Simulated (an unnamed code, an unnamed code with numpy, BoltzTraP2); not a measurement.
# Carriers in Sr2SO (invented, alpha-NaFeO2 type), part 3 of 4

How do electrons and holes move in Sr2SO (invented, alpha-NaFeO2 type)? Find the band edges, their curvature and the transport coefficients against doping.

unnamed code; DFT PBE, scalar-relativistic, plane waves, PAW.

So far, gap on the ground-state mesh (eV): step 2 (a first look on a coarse mesh) 2.28; step 3 (rough relaxation) 2.45; step 4 (relaxing the structure) 2.52; step 6 (band mesh and path) 2.52.

**8. Boltzmann transport at constant relaxation time**

The bands are interpolated by star functions and summed on a fine mesh. With rigid bands and one relaxation time τ, the Seebeck coefficient is free of τ and the conductivities scale with it.

This step: DFT PBE, scalar-relativistic, plane waves, PAW (unnamed code with numpy post-processing).

Numbers from this step:

| Property | Result |
| --- | --- |
| hole density-of-states mass at 300 K | 1.87 m_e, all valleys |
| electron density-of-states mass at 300 K | 1.16 m_e, all valleys; rough where light |
| gap used | 2.472 eV |

Rigid bands, constant relaxation time; rows that the mesh does not resolve are left out; y agrees with x. Transport, by row, the first 40 of 48 rows:

```
T (K)  doping (cm^-3, + holes)  mu - E_VBM (eV)  S x (uV/K)  S z (uV/K)  sigma/tau x (1/(Ω m s))  sigma/tau z (1/(Ω m s))  kappa_e/tau x (W/(m K s))  kappa_e/tau z (W/(m K s))  S² sigma/tau x (W/(m K² s))  S² sigma/tau z (W/(m K² s))  R_H, B along z (cm³/C)  Lorenz number (1e-8 V²/K²)  conductivity mass (m_e)  minority/majority carriers  mean S with tau ~ 1/DOS (uV/K)
  300                 -1.00e21            2.771       -35.2       -36.2                  5.48e19                  5.12e19                    3.91e14                    3.66e14                      6.79e10                      6.72e10                -0.00548                        2.38                    0.526                    1.80e-48                           -21.1
  300                 -3.00e20            2.606       -75.5       -76.2                  1.74e19                  1.60e19                    1.16e14                    1.07e14                      9.91e10                      9.30e10                 -0.0182                        2.23                      0.5                    3.60e-45                           -50.8
  300                 -1.00e20            2.529      -136.8      -137.4                  5.92e18                  5.44e18                    3.65e13                    3.36e13                      1.11e11                      1.03e11                 -0.0544                        2.06                    0.489                    2.10e-43                          -101.6
  300                 -3.00e19            2.479      -224.8      -225.3                  1.80e18                  1.65e18                    1.04e13                    9.57e12                      9.10e10                      8.37e10                  -0.181                        1.93                    0.483                    4.80e-42                          -182.7
  300                 -1.00e19            2.445      -314.5        -315                  6.03e17                  5.52e17                    3.39e12                    3.12e12                      5.97e10                      5.48e10                  -0.544                        1.88                    0.481                    5.40e-41                          -269.7
  300                 -3.00e18            2.412      -416.5        -417                  1.81e17                  1.66e17                    1.01e12                    9.28e11                      3.14e10                      2.88e10                   -1.81                        1.86                     0.48                    6.50e-40                          -370.6
  300                 -1.00e18            2.383      -510.6      -511.2                  6.04e16                  5.53e16                    3.36e11                    3.08e11                      1.58e10                      1.44e10                   -5.44                        1.85                     0.48                    6.00e-39                          -464.5
  300                 -1.00e17            2.323      -708.8      -709.4                  6.04e15                  5.53e15                    3.35e10                    3.08e10                       3.04e9                       2.78e9                   -54.4                        1.85                     0.48                    6.00e-37                          -662.5
  300                  1.00e17           0.1671       778.2       765.9                  3.12e15                  1.60e15                    1.74e10                     8.17e9                       1.89e9                       9.37e8                    85.8                        1.82                     1.08                    6.00e-37                           718.6
  300                  1.00e18           0.1074       579.9       567.6                  3.12e16                  1.60e16                    1.74e11                    8.17e10                      1.05e10                       5.14e9                    8.58                        1.82                     1.08                    6.00e-39                           520.4
  300                  3.00e18           0.0788       485.5       473.2                  9.37e16                  4.79e16                    5.22e11                    2.45e11                      2.21e10                      1.07e10                    2.86                        1.83                     1.08                    6.60e-40                           426.1
  300                  1.00e19           0.0467       382.6       370.4                  3.12e17                  1.59e17                    1.74e12                    8.18e11                      4.57e10                      2.18e10                   0.855                        1.83                     1.08                    5.70e-41                           323.8
  300                  3.00e19           0.0158       290.4       278.3                  9.34e17                  4.71e17                    5.27e12                    2.46e12                      7.87e10                      3.65e10                   0.283                        1.85                     1.08                    5.80e-42                             233
  300                  1.00e20          -0.0239       194.8       183.3                  3.08e18                  1.51e18                    1.79e13                    8.23e12                      1.17e11                      5.07e10                  0.0839                        1.92                      1.1                    3.70e-43                           140.9
  300                  3.00e20           -0.074         120       109.6                  8.83e18                  4.10e18                    5.52e13                    2.41e13                      1.27e11                      4.92e10                  0.0277                        2.06                     1.17                    1.80e-44                            70.6
  300                  1.00e21          -0.1614        65.4        50.2                  2.54e19                  1.05e19                    1.75e14                    6.37e13                      1.09e11                      2.65e10                 0.00835                        2.25                     1.38                    1.80e-46                            19.4
  600                 -1.00e21            2.764       -68.7       -70.5                  5.42e19                  5.09e19                    7.28e14                    6.90e14                      2.56e11                      2.53e11                -0.00548                        2.25                    0.531                    1.30e-24                           -42.9
  600                 -3.00e20             2.59      -134.3      -135.5                  1.71e19                  1.58e19                    2.09e14                    1.95e14                      3.08e11                      2.91e11                 -0.0182                        2.04                    0.507                    1.20e-22                           -98.1
  600                 -1.00e20            2.497      -213.8      -214.9                  5.80e18                  5.35e18                    6.68e13                    6.22e13                      2.65e11                      2.47e11                 -0.0545                        1.92                    0.499                    2.30e-21                          -171.3
  600                 -3.00e19            2.421      -311.4      -312.5                  1.75e18                  1.61e18                    1.96e13                    1.82e13                      1.70e11                      1.58e11                  -0.182                        1.87                    0.495                    3.30e-20                          -265.8
  600                 -1.00e19             2.36      -404.3      -405.3                  5.86e17                  5.39e17                    6.49e12                    6.04e12                      9.57e10                      8.86e10                  -0.545                        1.85                    0.494                    3.20e-19                          -357.6
  600                 -3.00e18            2.296      -507.4      -508.4                  1.76e17                  1.62e17                    1.94e12                    1.81e12                      4.53e10                      4.18e10                   -1.82                        1.85                    0.494                    3.60e-18                          -460.3
  600                 -1.00e18            2.239      -601.9      -602.9                  5.86e16                  5.40e16                    6.47e11                    6.02e11                      2.12e10                      1.96e10                   -5.45                        1.84                    0.494                    3.30e-17                          -554.7
  600                 -1.00e17             2.12      -800.2      -801.2                  5.86e15                  5.40e15                    6.47e10                    6.01e10                       3.76e9                       3.46e9                   -54.5                        1.84                    0.494                    3.30e-15                            -753
  600                  1.00e17            0.396       878.3       854.9                  2.76e15                  1.24e15                    3.10e10                    1.05e10                       2.13e9                       9.05e8                    85.1                        1.79                     1.25                    3.30e-15                           807.3
  600                  1.00e18           0.2769         680       656.5                  2.76e16                  1.24e16                    3.10e11                    1.05e11                      1.28e10                       5.33e9                    8.51                        1.79                     1.25                    3.30e-17                           608.9
  600                  3.00e18           0.2199       585.4       561.9                  8.28e16                  3.71e16                    9.31e11                    3.15e11                      2.84e10                      1.17e10                    2.84                        1.79                     1.25                    3.70e-18                           514.4
  600                  1.00e19           0.1572         482       458.4                  2.76e17                  1.23e17                    3.10e12                    1.05e12                      6.40e10                      2.59e10                   0.851                        1.79                     1.25                    3.30e-19                             411
  600                  3.00e19           0.0989       388.3       364.6                  8.24e17                  3.67e17                    9.31e12                    3.14e12                      1.24e11                      4.88e10                   0.283                         1.8                     1.26                    3.50e-20                           317.5
  600                  1.00e20           0.0317         288       263.8                  2.71e18                  1.19e18                    3.11e13                    1.03e13                      2.25e11                      8.27e10                  0.0848                        1.83                     1.28                    2.90e-21                           217.4
  600                  3.00e20          -0.0384       202.7       176.5                  7.83e18                  3.30e18                    9.29e13                    2.97e13                      3.22e11                      1.03e11                  0.0282                        1.89                     1.34                    2.50e-22                           132.2
  600                  1.00e21          -0.1385       125.8        91.6                  2.33e19                  8.65e18                    2.97e14                    8.61e13                      3.68e11                      7.26e10                 0.00833                        2.05                     1.53                    1.10e-23                            54.6
  900                 -1.00e21            2.751       -98.9      -101.8                  5.34e19                  5.04e19                    1.02e15                    9.83e14                      5.22e11                      5.22e11                 -0.0055                        2.14                    0.538                    1.80e-16                           -64.3
  900                 -3.00e20            2.562      -177.3      -179.4                  1.68e19                  1.56e19                    2.93e14                    2.79e14                      5.27e11                      5.03e11                 -0.0183                        1.96                    0.516                    6.80e-15                          -135.5
  900                 -1.00e20            2.447      -263.1        -265                  5.67e18                  5.26e18                    9.52e13                    9.02e13                      3.93e11                      3.70e11                 -0.0547                        1.88                    0.509                    9.10e-14                          -217.5
  900                 -3.00e19            2.342      -363.5      -365.3                  1.71e18                  1.58e18                    2.82e13                    2.67e13                      2.26e11                      2.12e11                  -0.182                        1.85                    0.507                    1.20e-12                          -316.1
  900                 -1.00e19            2.254      -457.2        -459                  5.71e17                  5.29e17                    9.38e12                    8.87e12                      1.19e11                      1.11e11                  -0.547                        1.84                    0.506                    1.10e-11                          -409.3
  900                 -3.00e18             2.16      -560.6      -562.4                  1.71e17                  1.59e17                    2.81e12                    2.66e12                      5.39e10                      5.02e10                   -1.82                        1.83                    0.506                    1.20e-10                          -512.5
  900                 -1.00e18            2.074      -655.2        -657                  5.72e16                  5.29e16                    9.36e11                    8.86e11                      2.45e10                      2.28e10                   -5.47                        1.83                    0.506                     1.10e-9                            -607
  900                 -1.00e17            1.895      -853.5      -855.4                  5.72e15                  5.29e15                    9.36e10                    8.86e10                       4.16e9                       3.87e9                   -54.7                        1.83                    0.506                     1.10e-7                          -805.4
```

Mean of the diagonal. The Seebeck coefficient by p-type doping:

```
p-type doping (cm^-3)  300 K (μV/K)  600 K (μV/K)  900 K (μV/K)
               1.0e17           774           870           933
               1.0e18           576           672           735
               3.0e18           481           578           640
               1.0e19           378           474           537
               3.0e19           286           380           442
               1.0e20           191           280           341
               3.0e20           116           194           251
               1.0e21          60.4           114           164
```

The density of states has structure finer than the step of the table below, so its rows give means over 0.2 eV, whole bins alone (the curve runs from -1.5 to 3.96 eV). Peaks (eV: height): -1.30: 21.6, -1.24: 13.1, -1.06: 11.0.

The density of states by energy, zero at the valence-band maximum; means over each step:

energy (eV), density of states (states/eV/cell) and a bar:
```
     -1.4        9.8 ###########################
     -1.2       10.8 ##############################
     -1.0        8.2 #######################
     -0.8        4.8 #############
     -0.6        4.1 ###########
     -0.4        3.0 ########
     -0.2        1.3 ####
      0.0        0.2 
      0.2        0.0 
      0.4        0.0 
      0.6        0.0 
      0.8        0.0 
      1.0        0.0 
      1.2        0.0 
      1.4        0.0 
      1.6        0.0 
      1.8        0.0 
      2.0        0.0 
      2.2        0.0 
      2.4        0.0 
      2.6        0.3 #
      2.8        0.5 #
      3.0        0.7 ##
      3.2        0.9 ###
      3.4        1.3 ####
      3.6        1.9 #####
      3.8        1.9 #####
```

Settings: bands on 18×18×18 points, 3244 star functions (5 a point), sums on 120×120×120; no shift of the gap.

The thermal density-of-states mass of electrons, 1.2 mₑ, agrees with 1.2 mₑ from the curvature and the valley count.

Measured cost of this study's runs, whether or not they are used above (unnamed code, PBE, Sr2SO, 4 atoms, cutoff 420 eV), all on 2 threads of Arm Neoverse V2, shared host:

| run | k-mesh | dense mesh | runs | wall time |
| --- | --- | --- | --- | --- |
| SCF | 6×6×6 | – | 1 | 1.4 s |
| cell relaxation | 6×6×6 | – | 1 | 6.1 s |
| cell relaxation | 9×9×9 | – | 2 | 7.8 to 18 s each |
| SCF | 9×9×9 | – | 1 | 3.4 s |
| SCF, dense-mesh levels and bands, from a saved state | 9×9×9 | 18×18×18 | 1 | 22 s |
| SCF and states at listed k-points, from a saved state | 9×9×9 | – | 1 | 9 s |

(Continued in part 4 of 4.)

[Launcher and loader lines and one remark on files are left out of these logs.]

[Logs are printed without paths, hosts, clocks, repeated set-up lines and the standing remarks that a program may print on its own settings, such as how far it seeks lower states.]

[Hosts, paths, dates, database ids (printed as entryN), source tags and the programs' standing remarks are cut or masked in the printed files.]
